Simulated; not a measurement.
# Is the response still linear at 0.25 V/Å? 2H-MoSSe bilayer, 3R (AB)

The dipole of a slab grows in proportion to a weak field along its normal. Does the weak-field slope carry to a strong field?

Set-up. Plane waves with PAW datasets (the program's set soft_2), PBE-D4; atoms held at their relaxed places, 18 Å of vacuum, dipole correction, cell area 8.97 Å², 18×18 k-points, smearing 0.02585 eV. Without field the slab has a gap of 0.87 eV.

| run | field (V/Å) | dipole (e·Å) |
| --- | --- | --- |
| run 1 | −0.03 | −0.08169 |
| run 2 | 0.00 | −0.06565 |
| run 3 | 0.03 | −0.04960 |
| run 4 | 0.25 | ? |

Q: Estimate the withheld value from the rows shown.

A least-squares line through the 3 rows shown has slope 0.534833 and intercept −0.065647; no row lies more than 0.00001 e·Å off it. A perfect conductor with that slope would be 180.95 × 0.53483 / 8.97 = 10.79 Å thick. At 0.25 it gives 0.534833 × 0.25 + (−0.065647) = 0.06806 e·Å, beyond the rows fitted. Rounding and scatter of the rows alone allow about ±0.00004 e·Å there.

The run itself gives 0.06827 e·Å: a miss of +0.00021 e·Å. That is under 1 % of the induced dipole, so the response is still linear.

**Limits.** Ions are held, so this is the electronic response. Of the series that stay linear within 1 %, this collection keeps about one in seven, and it keeps all that bend.

Measured cost of this study's runs, whether or not they are used above (MoSeS, 6 atoms, cutoff 420 eV), all on 4 threads of Intel Xeon Platinum 8259CL at 2.50GHz (Skylake/Cascade Lake), shared host:

| run | level | k-mesh | runs | wall time |
| --- | --- | --- | --- | --- |
| cell relaxation | PBE-D4 | 12×12×1 | 1 | 2.5 min |
| SCF, bands and DOS | PBE-D4 | 18×18×1 | 2 | 43 to 51 s each |
| SCF and bands | PBE-D4 | 18×18×1 | 4 | 26 to 29 s each |
| SCF and bands | PBE, spin-orbit | 12×12×1 | 2 | 67 to 93 s each |
